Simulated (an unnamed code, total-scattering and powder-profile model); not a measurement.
## The PDF of Na2CuNiO4

Space group R-3m (no. 166), a = 3.0122 Å, c = 31.5709 Å.

| site | atom | x | y | z |
| --- | --- | --- | --- | --- |
| 3b | Cu | 2/3 | 1/3 | 5/6 |
| 3a | Ni | 0 | 0 | 0 |
| 6c | Na | 0 | 0 | 0.7500 |
| 6c | O | 2/3 | 1/3 | 0.6976 |
| 6c | O | 0 | 0 | 0.8673 |

A made-up structure: cell and coordinates come from a PBE relaxation of a made-up starting structure.

G(r) = 4πr[ρ(r) − ρ₀] is calculated in real space: each pair gives a Gaussian of variance (Ui + Uj)(1 − δ₂/r² + Qbroad²r²) and weight bi bj/⟨b⟩², damped by exp(−(Qdamp r)²/2) and cut at Qmax. Settings: neutron weights, Uiso Cu 0.0126, Ni 0.0138, Na 0.0167, O 0.0191 Å², Qmax 40 Å⁻¹, Qdamp 0.006 Å⁻¹, Qbroad 0 Å⁻¹, δ₂ 2.5 Å², r up to 12.0 Å.

Predict G(r) up to 12 Å.

| maximum (Å) | G (Å⁻²) | heaviest pairs near it |
| --- | --- | --- |
| 2.01 | 5.1 | Ni–O 1.994 Å, 6 per Ni on average; Cu–O 2.043 Å, 6 per Cu on average |
| 3.03 | 3.9 | O–O 3.012 Å, 6 per O on average; Ni–Ni 3.012 Å, 6 per Ni on average; Ni–Na 3.155 Å, 6 per Ni on average |
| 3.65 | 0.3 | Ni–O 3.612 Å, 6 per Ni on average; Cu–O 3.640 Å, 6 per Cu on average; O–O 3.654 Å, 3 per O on average |

Weights bi bj/⟨b⟩² an atom pair: Cu–Cu 1.62, Cu–Ni 2.16, Cu–Na 0.76, Cu–O 1.22, Ni–Ni 2.89, Ni–Na 1.02, Ni–O 1.63, Na–Na 0.36, Na–O 0.57, O–O 0.92.

Further pairs under 3.3 Å, not among the heaviest above: Na–O 2.334 Å, 3 per Na; Na–O 2.402 Å, 3 per Na; O–O 2.614 Å, 1.5 per O; O–O 2.762 Å, 1.5 per O.

Maxima of clear prominence from the shortest distance on, r in Å (G in Å⁻²): 2.01 (5.1), 3.03 (3.9), 3.65 (0.3), 4.77 (2.5), 5.22 (4.2), 6.41 (2.0), 6.98 (3.0), 7.93 (2.3), 9.07 (4.2), 9.87 (0.8), 10.77 (1.3), 11.54 (3.8).

Cost of the run (unnamed code, cell relaxation, PBE, spin-polarised, Na2CuNiO4, 8 atoms, k-mesh 10×10×10, cutoff 420 eV): 3.1 min of wall time on 4 threads of Arm Neoverse V2, shared host.

[A formula made up here can match a known compound.]
